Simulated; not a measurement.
# BaMgNCl: complex band structure, part 3 of 3

Wanted: the relaxed cell of BaMgNCl, its band edges and its decay constants. It is built by putting Mg for part of the Ba in the Ba2NCl structure of space group R-3m, with the volume rescaled by atomic radii. The parent structure comes from the Materials Project.

r2SCAN DFT, plane waves, PAW files (the session's first sound run).

So far, gap on the k-mesh (eV): step 3 (band edges) 2.37.

The structure was built from a prototype and need not be the compound's stable phase.

### Step 6. Complex bands, plane (101)

Level of this step: r2SCAN DFT, plane waves, PAW files; complex bands by layer matching along the plane's normal.

The same for the (101) plane, at (0, 0), (-0.5, 0) and (0, -0.5), to see how the decay depends on direction.

input.yaml

```yaml
crystal:
  lattice:
    - [7.223527175, 0.0, 0.0]
    - [0.920976158, 3.529475249, 0.0]
    - [0.920976158, 1.644578532, 3.122908417]
  atoms:
    - { symbol: Mg, position: [0.6845993544, 0.7718002152, 0.7718002152] }
    - { symbol: Ba, position: [0.3203146825, 0.2265617725, 0.2265617725] }
    - { symbol: "N", position: [0.5447269124, 0.4850910292, 0.4850910292] }
    - { symbol: Cl, position: [0.9503590507, 0.0165469831, 0.0165469831] }
kpoints:
  mp_grid: { grid: [8, 8, 8] }
scf:
  occupations: { method: fixed }
hamiltonian:
  xc: r2scan
output:
  eigenvalues: true
  transmission:
    leads: [[0, 0]]
    kpoints: [[0.0, 0.0], [-0.5, 0.0], [0.0, -0.5]]
    e_range: [-1.0, 3.35]
    de: 0.09
```

Run with:

```bash
$ dft run input.yaml --threads 2 --pin off --max-ram 4096MiB --backend cpu --events-out ev --progress --plain --runs-dir out
```

Numbers of over 12 decimals in the logs are rounded to 6 here.

Log:

```text
[...]
Crystal: 4 atoms, lattice volume = 79.619 Å³
Basis set: ecut = 500 eV, 2035 PW (Γ), exchange–correlation on 216×108×108 points (64 copies of the dense FFT grid, shifted against one another)
Bands: 20, of which v1, the nominal top of the filled ones, is band 16 counted from 1 (15 counted from 0)
Symmetry: 6 space group operations
[...]
k-points: 65 of 512 (time reversal used)
[...]
SCF iter   1: F=—  HF=-9364.341231 eV  |F-HF|=—  |Δ(HF+E_count)|=         —  Δρ=7.97e-3  dr2=9.80e-2  dr2_τ=6.96e-2  ethr=1.77e-3  ⟨swp⟩=4.8  Hψ=6209  notcnv=0  defer=122
[...]
SCF iter   7: F=-9364.465335 eV  HF=-9364.465335 eV  |F-HF|=2.75e-8  |Δ(HF+E_count)|=   1.37e-7  Δρ=8.46e-6  dr2=9.10e-8  dr2_τ=3.85e-9  ethr=3.13e-10  ⟨swp⟩=5.4  Hψ=6692  notcnv=0
SCF 1 converged in 7 iterations: F = -9364.465335 eV  dr2 = 9.10e-8
[...]
transmission: 5 of 15 steps passed
transmission: 10 of 15 steps passed
transmission: 15 of 15 steps passed
SCF converged after 7 iterations
Free energy (F): -9364.465335 eV
[...]
Internal energy: -9364.465335 eV  (E = F + TS)
E sigma→0 (E₀):  -9364.465335 eV
Fermi energy:    7.712170 eV
[...]
--- Band table (eV; the first three rows and the last of 65) ---
  k-point 0: bands = [... 12 lower, 4.9515, 7.0077, 7.5525, 7.5525, 10.4018, 12.2295, 12.9677, 12.9677]
  k-point 1: bands = [... 12 lower, 4.8699, 6.8189, 7.4899, 7.5630, 10.9616, 11.9670, 12.7639, 13.2322]
  k-point 2: bands = [... 12 lower, 4.6787, 6.4511, 7.4764, 7.5548, 10.9516, 12.0550, 13.2912, 14.0543]
  k-point 64: bands = [... 12 lower, 4.9676, 6.5926, 7.5189, 7.5189, 11.0008, 12.5425, 13.0931, 13.0931]
--- Transmission ---
  basis      : 267 plane waves across, 5 finite elements along
  points     : 3, as listed
[...]
crystal 0  : Mg1Cl1Ba1N1, at the sites [0, 0], period 3.1229 Å: whole cells are its period
[...]
channels       : 0.000000e0 a spin
[...]
slowest decay  : 0.2530 /Å at (0.0000, 0.0000)
```

The job ended after 70 s (2 threads of Arm Neoverse V1, shared host; peak memory 0.91 GiB; 2.3 min of CPU time).

Numbers from this step:

| Item | Value |
| --- | --- |
| decay constant at the filling level, zone centre | 0.2530 Å⁻¹ |
| decay constant at the filling level, slowest listed point | 0.253 Å⁻¹ |

K parallel (0, 0); values up to 1.5 1/Å, a degenerate pair printed once or twice; energies at which all values exceed this have no row. Im kz of the slowest decaying states against energy, zero at the highest filled level on the SCF mesh:

| energy (eV) | decay 1 (Å⁻¹) | decay 2 (Å⁻¹) | decay 3 (Å⁻¹) | decay 4 (Å⁻¹) |
| --- | --- | --- | --- | --- |
| -1.0000 | 0.360 | 0.408 | 0.668 | 0.835 |
| -0.7300 | 0.282 | 0.338 | 0.445 | 0.654 |
| -0.4600 | 0.201 | 0.276 | 0.464 | 0.558 |
| -0.2800 | 0.0965 | 0.144 | 0.310 | 0.432 |
| -0.0100 | 0.162 | 0.266 | 0.354 | 0.426 |
| 0.2600 | 0.218 | 0.329 | 0.462 | 0.491 |
| 0.5300 | 0.242 | 0.362 | 0.495 | 0.535 |
| 0.7100 | 0.250 | 0.376 | 0.496 | 0.581 |
| 0.9800 | 0.254 | 0.391 | 0.496 | 0.651 |
| 1.2500 | 0.251 | 0.400 | 0.494 | 0.636 |
| 1.5200 | 0.242 | 0.404 | 0.489 | 0.616 |
| 1.7900 | 0.225 | 0.406 | 0.482 | 0.591 |
| 1.9700 | 0.208 | 0.405 | 0.477 | 0.571 |
| 2.2400 | 0.174 | 0.403 | 0.447 | 0.466 |
| 2.5100 | 0.116 | 0.270 | 0.398 | 0.454 |
| 2.7800 | 0.392 | 0.438 | 0.652 | 0.681 |
| 2.9600 | 0.388 | 0.427 | 0.643 | 0.683 |
| 3.2300 | 0.381 | 0.406 | 0.628 | 0.676 |

K parallel (-0.5, 0); values up to 1.5 1/Å, a degenerate pair printed once or twice; energies at which all values exceed this have no row. Im kz of the slowest decaying states against energy, zero at the highest filled level on the SCF mesh:

| energy (eV) | decay 1 (Å⁻¹) | decay 2 (Å⁻¹) | decay 3 (Å⁻¹) | decay 4 (Å⁻¹) |
| --- | --- | --- | --- | --- |
| -1.00 | 0.258 | 0.420 | 0.637 | 0.712 |
| -0.82 | 0.0989 | 0.203 | 0.426 | 0.596 |
| -0.55 | 0.140 | 0.433 | 0.468 | 0.523 |
| -0.37 | 0.101 | 0.213 | 0.436 | 0.441 |
| -0.10 | 0.0846 | 0.156 | 0.328 | 0.438 |
| -0.01 | 0.148 | 0.207 | 0.409 | 0.438 |
| 0.08 | 0.186 | 0.242 | 0.437 | 0.458 |
| 0.26 | 0.236 | 0.291 | 0.435 | 0.519 |
| 0.53 | 0.281 | 0.339 | 0.430 | 0.570 |
| 0.71 | 0.302 | 0.362 | 0.423 | 0.561 |
| 0.98 | 0.323 | 0.399 | 0.525 | 0.612 |
| 1.16 | 0.333 | 0.400 | 0.498 | 0.620 |
| 1.34 | 0.340 | 0.399 | 0.467 | 0.626 |
| 1.61 | 0.346 | 0.394 | 0.413 | 0.630 |
| 1.79 | 0.348 | 0.367 | 0.389 | 0.630 |
| 2.06 | 0.276 | 0.347 | 0.376 | 0.628 |
| 2.24 | 0.181 | 0.345 | 0.345 | 0.386 |
| 2.42 | 0.319 | 0.341 | 0.385 | 0.619 |
| 2.69 | 0.275 | 0.334 | 0.378 | 0.609 |
| 2.87 | 0.238 | 0.327 | 0.371 | 0.601 |
| 3.14 | 0.151 | 0.314 | 0.357 | 0.587 |
| 3.32 | 0.303 | 0.345 | 0.574 | 0.576 |

K parallel (0, -0.5); values up to 1.5 1/Å, a degenerate pair printed once or twice; energies at which all values exceed this have no row. The Im kz of the slowest decaying states by energy, zero at the highest filled level on the SCF mesh:

| energy (eV) | decay 1 (Å⁻¹) | decay 2 (Å⁻¹) | decay 3 (Å⁻¹) | decay 4 (Å⁻¹) |
| --- | --- | --- | --- | --- |
| -1.0000 | 0.234 | 0.273 | 0.446 | 0.471 |
| -0.7300 | 0.175 | 0.223 | 0.410 | 0.464 |
| -0.4600 | 0.0956 | 0.328 | 0.361 | 0.479 |
| -0.2800 | 0.183 | 0.324 | 0.358 | 0.481 |
| -0.0100 | 0.137 | 0.225 | 0.417 | 0.449 |
| 0.2600 | 0.273 | 0.304 | 0.431 | 0.485 |
| 0.5300 | 0.330 | 0.351 | 0.431 | 0.486 |
| 0.7100 | 0.357 | 0.373 | 0.426 | 0.487 |
| 0.9800 | 0.391 | 0.398 | 0.410 | 0.486 |
| 1.2500 | 0.386 | 0.416 | 0.421 | 0.483 |
| 1.5200 | 0.351 | 0.428 | 0.445 | 0.478 |
| 1.7900 | 0.300 | 0.435 | 0.458 | 0.460 |
| 1.9700 | 0.253 | 0.406 | 0.439 | 0.465 |
| 2.2400 | 0.145 | 0.321 | 0.441 | 0.455 |
| 2.5100 | 0.200 | 0.439 | 0.442 | 0.469 |
| 2.7800 | 0.427 | 0.435 | 0.468 | 0.547 |
| 2.9600 | 0.416 | 0.430 | 0.466 | 0.539 |
| 3.2300 | 0.398 | 0.420 | 0.461 | 0.524 |

At the listed wavevectors the last open channel is at -0.10 eV and the next at +2.42 eV on the grid. At +1.16 eV, the grid energy nearest the filling level (the middle of the gap on the SCF mesh), the slowest state at the listed wavevectors decays with κ = 0.253 Å⁻¹, its amplitude falling by e over 4.0 Å; the first such run, plane (001), gave 0.3 Å⁻¹.

### Step 7. The same cell, other settings

This step: r2SCAN DFT, plane waves, PAW files; complex bands by layer matching along the plane's normal; changed: hamiltonian.pseudopotentials = {"kind": "paw_fr"}, magnetization = {"noncollinear": true, "spin_orbit": true}, scf.mixing.algorithm = "msr1", scf.mixing.beta = 0.5.

This run repeats an earlier one, its twin (the complex run, plane (001)), with five settings changed (scf.mixing.algorithm, scf.mixing.beta, hamiltonian.pseudopotentials.kind, magnetization.noncollinear, magnetization.spin_orbit; files written aside). It is meant to test how the run responds to these settings. Where the input is shown as a difference, that is against the step before, not the twin.

input.yaml

```yaml
crystal:
  lattice:
    - [3.64765577, 0.0, 0.0]
    - [1.823827885, 3.158962561, 0.0]
    - [1.823827885, -1.05298752, 6.909718806]
  atoms:
    - { symbol: Mg, position: [0.4563995696, 0.7718002152, 0.3154006456] }
    - { symbol: Ba, position: [0.546876455, 0.2265617725, 0.6796853175] }
    - { symbol: "N", position: [0.0298179416, 0.4850910292, 0.4552730876] }
    - { symbol: Cl, position: [0.9669060338, 0.0165469831, 0.0496409493] }
kpoints:
  mp_grid: { grid: [8, 8, 8] }
scf:
  occupations: { method: fixed }
  mixing: { algorithm: msr1, beta: 0.5 }
hamiltonian:
  xc: r2scan
  pseudopotentials: { kind: paw_fr }
output:
  eigenvalues: true
  transmission:
    leads: [[0, 0]]
    kpoints: [[0.0, 0.0], [-0.5, -0.5], [-0.4375, -0.2188]]
    e_range: [-1.0, 3.35]
    de: 0.11
magnetization:
  noncollinear: true
  spin_orbit: true
```

Log:

```text
[...]
non-collinear run that drives no moment, with spin-orbit: no starting moment large enough to seed its density (crystal.atoms[].spin), no starting occupations that ask for one, no magnetisation constraint and no magnetic field, so the semilocal B_xc is pinned to zero
Crystal: 4 atoms, lattice volume = 79.619 Å³
Basis set: ecut = 500 eV, 2035 PW (Γ), exchange–correlation on 108×108×216 points (64 copies of the dense FFT grid, shifted against one another)
Bands: 40, of which v1, the nominal top of the filled ones, is band 32 counted from 1 (31 counted from 0)
Symmetry: 6 space group operations + 6 with time reversal
[...]
k-points: 65 of 512 (time reversal used)
Projection manifold: j_resolved (fully-relativistic pseudo-atomic orbitals)
[...]
SCF iter   1: F=—  HF=-9357.806921 eV  |F-HF|=—  |Δ(HF+E_count)|=         —  Δρ=1.34e-1  dr2=7.57e1  dr2_τ=2.98e-1  dr2_m=0.00e0 (ungated)  ethr=3.10e-3  |M|=0.00e0 ∫|m|=0.00e0 μB  |m|>n=0.0e0 m-floor=0.0e0 τ_xc=0.0e0  β_m=0.50  ⟨swp⟩=7.9  Hψ=12108  notcnv=0  defer=259
[...]
spin=Noncollinear: Resta preconditioning applied to the charge; magnetization (m_x, m_y, m_z) channels mix plain (no charge-response kernel on spin).
SCF iter   2: F=—  HF=-9350.731822 eV  |F-HF|=—  |Δ(HF+E_count)|=    7.08e0  Δρ=5.39e-2  dr2=2.40e0  dr2_τ=3.36e-1  dr2_m=0.00e0 (ungated)  ethr=3.10e-3  |M|=0.00e0 ∫|m|=0.00e0 μB  |m|>n=0.0e0 m-floor=0.0e0 τ_xc=0.0e0  β_m=0.48  ⟨swp⟩=6.7  Hψ=8120  notcnv=0  defer=267
[...]
SCF iter  10: F=-9350.593614 eV  HF=-9350.593614 eV  |F-HF|=4.89e-10  |Δ(HF+E_count)|=   7.27e-7  Δρ=5.64e-6  dr2=2.34e-8  dr2_τ=6.42e-10  dr2_m=0.00e0 (ungated)  ethr=3.13e-10  |M|=0.00e0 ∫|m|=0.00e0 μB  |m|>n=0.0e0 m-floor=0.0e0 τ_xc=0.0e0  ⟨swp⟩=13.9  Hψ=17240  notcnv=0
SCF 1 converged in 10 iterations: F = -9350.593614 eV  dr2 = 2.34e-8
[...]
transmission: 10 of 30 steps passed
transmission: 20 of 30 steps passed
transmission: 30 of 30 steps passed
SCF converged after 10 iterations
Magnetization: |M| = 0.0000 μB,  M = (+0.0000, +0.0000, +0.0000) μB
Absolute magnetization: 0.0000 μB (∫|m|)
  site 0: m = (+0.0000, +0.0000, +0.0000) μB, |m| = 0.0000 μB  (R = 0.96 Å)
  site 1: m = (+0.0000, +0.0000, +0.0000) μB, |m| = 0.0000 μB  (R = 1.08 Å)
  site 2: m = (+0.0000, +0.0000, +0.0000) μB, |m| = 0.0000 μB  (R = 0.96 Å)
  site 3: m = (+0.0000, +0.0000, +0.0000) μB, |m| = 0.0000 μB  (R = 1.15 Å)
Free energy (F): -9350.593614 eV
[...]
Internal energy: -9350.593614 eV  (E = F + TS)
E sigma→0 (E₀):  -9350.593614 eV
Fermi energy:    7.750547 eV
[...]
--- Band table (eV; the first three rows and the last of 65) ---
  k-point 0: bands = [... 28 lower, 7.5472, 7.5472, 7.5590, 7.5590, 10.4044, 10.4044, 12.2300, 12.2300, ... 4 higher]
  k-point 1: bands = [... 28 lower, 7.5424, 7.5424, 7.5539, 7.5540, 10.5088, 10.5088, 12.2143, 12.2143, ... 4 higher]
  k-point 2: bands = [... 28 lower, 7.5307, 7.5307, 7.5416, 7.5417, 10.7433, 10.7433, 12.2323, 12.2323, ... 4 higher]
  k-point 64: bands = [... 28 lower, 7.2646, 7.3442, 7.6382, 7.6963, 11.1792, 11.2022, 12.4914, 12.5250, ... 4 higher]
--- Transmission ---
  basis      : 121 plane waves across, 10 finite elements along
  points     : 3, as listed
[...]
channels       : 0.000000e0 of both spins
[...]
slowest decay  : 0.2988 /Å at (0.0000, 0.0000)
```

Run time: 2.2 min. Hardware: 2 threads; peak memory 1.1 GiB.

Numbers from this step:

```
free energy                                               : -9350.5936 eV
Fermi energy                                              : 7.751 eV
gap on the k-mesh                                         : 2.329 eV
level to which the leads are filled                       : 1.164 eV from the Fermi level
decay constant at the filling level, zone centre          : 0.2988 Å⁻¹
decay constant at the filling level, slowest listed point : 0.2988 Å⁻¹
```

Spin spinor, k parallel (0, 0); values up to 1.5 1/Å, a degenerate pair printed once or twice; energies at which all values exceed this have no row. Im kz of the slowest decaying states against energy, zero at the highest filled level on the SCF mesh:

| energy (eV) | decay 1 (Å⁻¹) | decay 2 (Å⁻¹) | decay 3 (Å⁻¹) | decay 4 (Å⁻¹) |
| --- | --- | --- | --- | --- |
| -1.00 | 0.638 | 0.649 | 0.876 | 1.27 |
| -0.78 | 0.598 | 0.607 | 0.860 | 1.25 |
| -0.67 | 0.111 | 0.569 | 0.578 | 0.853 |
| -0.45 | 0.204 | 0.479 | 0.483 | 0.837 |
| -0.34 | 0.229 | 0.389 | 0.391 | 0.829 |
| -0.12 | 0.262 | 0.335 | 0.364 | 0.813 |
| -0.01 | 0.275 | 0.453 | 0.471 | 0.805 |
| 0.21 | 0.292 | 0.558 | 0.572 | 0.788 |
| 0.32 | 0.298 | 0.591 | 0.603 | 0.779 |
| 0.54 | 0.305 | 0.636 | 0.647 | 0.761 |
| 0.76 | 0.308 | 0.667 | 0.677 | 0.742 |
| 0.87 | 0.307 | 0.679 | 0.688 | 0.732 |
| 1.09 | 0.303 | 0.697 | 0.706 | 0.712 |
| 1.20 | 0.299 | 0.701 | 0.703 | 0.713 |
| 1.42 | 0.288 | 0.679 | 0.713 | 0.722 |
| 1.53 | 0.281 | 0.667 | 0.716 | 0.725 |
| 1.75 | 0.263 | 0.642 | 0.720 | 0.728 |
| 1.97 | 0.239 | 0.616 | 0.720 | 0.728 |
| 2.08 | 0.224 | 0.602 | 0.718 | 0.727 |
| 2.30 | 0.185 | 0.571 | 0.714 | 0.723 |
| 2.41 | 0.157 | 0.555 | 0.710 | 0.720 |
| 2.63 | 0.0520 | 0.519 | 0.702 | 0.711 |
| 2.74 | 0.499 | 0.696 | 0.706 | 0.912 |
| 2.96 | 0.453 | 0.683 | 0.693 | 0.892 |
| 3.07 | 0.426 | 0.676 | 0.686 | 0.881 |
| 3.29 | 0.0906 | 0.354 | 0.658 | 0.670 |

Spin spinor, k parallel (-0.5, -0.5); values up to 1.5 1/Å, a degenerate pair printed once or twice; energies at which all values exceed this have no row. Table of Im kz of the slowest decaying states by energy, zero at the highest filled level on the SCF mesh:

| energy (eV) | decay 1 (Å⁻¹) | decay 2 (Å⁻¹) | decay 3 (Å⁻¹) | decay 4 (Å⁻¹) |
| --- | --- | --- | --- | --- |
| -1.00 | 0.245 | 0.255 | 0.465 | 0.828 |
| -0.67 | 0.0948 | 0.279 | 0.372 | 0.795 |
| -0.34 | 0.342 | 0.761 | - | - |
| -0.12 | 0.149 | 0.290 | 0.363 | 0.738 |
| -0.01 | 0.194 | 0.353 | 0.371 | 0.727 |
| 0.21 | 0.249 | 0.382 | 0.429 | 0.704 |
| 0.54 | 0.297 | 0.389 | 0.494 | 0.669 |
| 0.87 | 0.325 | 0.387 | 0.534 | 0.634 |
| 1.20 | 0.342 | 0.373 | 0.561 | 0.600 |
| 1.42 | 0.348 | 0.355 | 0.574 | 0.578 |
| 1.75 | 0.311 | 0.351 | 0.547 | 0.588 |
| 2.08 | 0.227 | 0.345 | 0.520 | 0.597 |
| 2.41 | 0.331 | 0.494 | 0.602 | - |
| 2.63 | 0.311 | 0.478 | 0.604 | - |
| 2.96 | 0.268 | 0.274 | 0.453 | 0.603 |
| 3.29 | 0.290 | 0.294 | 0.427 | 0.599 |

Spin spinor, k parallel (-0.4375, -0.2188); values up to 1.5 1/Å, a degenerate pair printed once or twice; energies at which all values exceed this have no row. Im kz of the slowest decaying states against energy, zero at the highest filled level on the SCF mesh:

| energy (eV) | decay 1 (Å⁻¹) | decay 2 (Å⁻¹) | decay 3 (Å⁻¹) | decay 4 (Å⁻¹) |
| --- | --- | --- | --- | --- |
| -1.00 | 0.209 | 0.221 | 0.396 | 0.397 |
| -0.78 | 0.153 | 0.166 | 0.388 | 0.388 |
| -0.67 | 0.0597 | 0.104 | 0.365 | 0.365 |
| -0.45 | 0.283 | 0.498 | 0.498 | 1.10 |
| -0.34 | 0.217 | 0.223 | 0.514 | 0.514 |
| -0.12 | 0.150 | 0.190 | 0.538 | 0.544 |
| -0.01 | 0.148 | 0.207 | 0.233 | 0.549 |
| 0.21 | 0.266 | 0.266 | 0.287 | 0.309 |
| 0.32 | 0.293 | 0.310 | 0.311 | 0.349 |
| 0.54 | 0.328 | 0.349 | 0.370 | 0.406 |
| 0.76 | 0.354 | 0.371 | 0.418 | 0.447 |
| 0.87 | 0.364 | 0.380 | 0.436 | 0.463 |
| 1.09 | 0.381 | 0.395 | 0.466 | 0.491 |
| 1.20 | 0.388 | 0.402 | 0.478 | 0.502 |
| 1.42 | 0.398 | 0.412 | 0.499 | 0.521 |
| 1.53 | 0.402 | 0.416 | 0.507 | 0.528 |
| 1.75 | 0.406 | 0.423 | 0.519 | 0.539 |
| 1.97 | 0.408 | 0.427 | 0.526 | 0.542 |
| 2.08 | 0.407 | 0.430 | 0.525 | 0.538 |
| 2.30 | 0.403 | 0.436 | 0.500 | 0.522 |
| 2.41 | 0.398 | 0.456 | 0.458 | 0.510 |
| 2.63 | 0.380 | 0.425 | 0.425 | 0.469 |
| 2.74 | 0.362 | 0.404 | 0.404 | 0.446 |
| 2.96 | 0.285 | 0.348 | 0.349 | 0.411 |
| 3.07 | 0.211 | 0.254 | 0.360 | 0.397 |
| 3.29 | 0.351 | 0.372 | 0.568 | 0.627 |

The least decay constant is 0.299 Å⁻¹ against 0.3 Å⁻¹ in the twin: no change within 1 %, at 6.1 times the CPU time.

### Step 8. Results

```
band gap                                         : 2.35 eV
least decay constant at mid-gap, normal to (001) : 0.3 Å⁻¹
least decay constant at mid-gap, normal to (101) : 0.253 Å⁻¹
least decay constant on a mesh, normal to (001)  : 0.301 Å⁻¹
```

What this shows: With r2SCAN, the slowest decay at the wavevectors tried is κ = 0.253 Å⁻¹, normal to (101). Through such a film the transmission near mid-gap falls as exp(−2κd), a factor of ten every 4.6 Å. The decay depends on direction: 1.2 times faster normal to (001). A free electron under a barrier of half the gap would need a mass of 0.21 mₑ to decay at this rate. The compound is made up by substitution; its stability against other phases and against distortions of the cell's symmetry was not tested. r2SCAN still narrows gaps, if less than LDA and GGA do, so real decay constants are likely larger.

[Logs are printed without paths, hosts, clocks, repeated set-up lines and the standing remarks that a program may print on its own settings, such as how far it seeks lower states.]

[Hosts, paths, dates, database ids (printed as entryN), source tags and the programs' standing remarks are cut or masked in the printed files.]

[New means built here by substitution; the compound itself may be known and measured.]
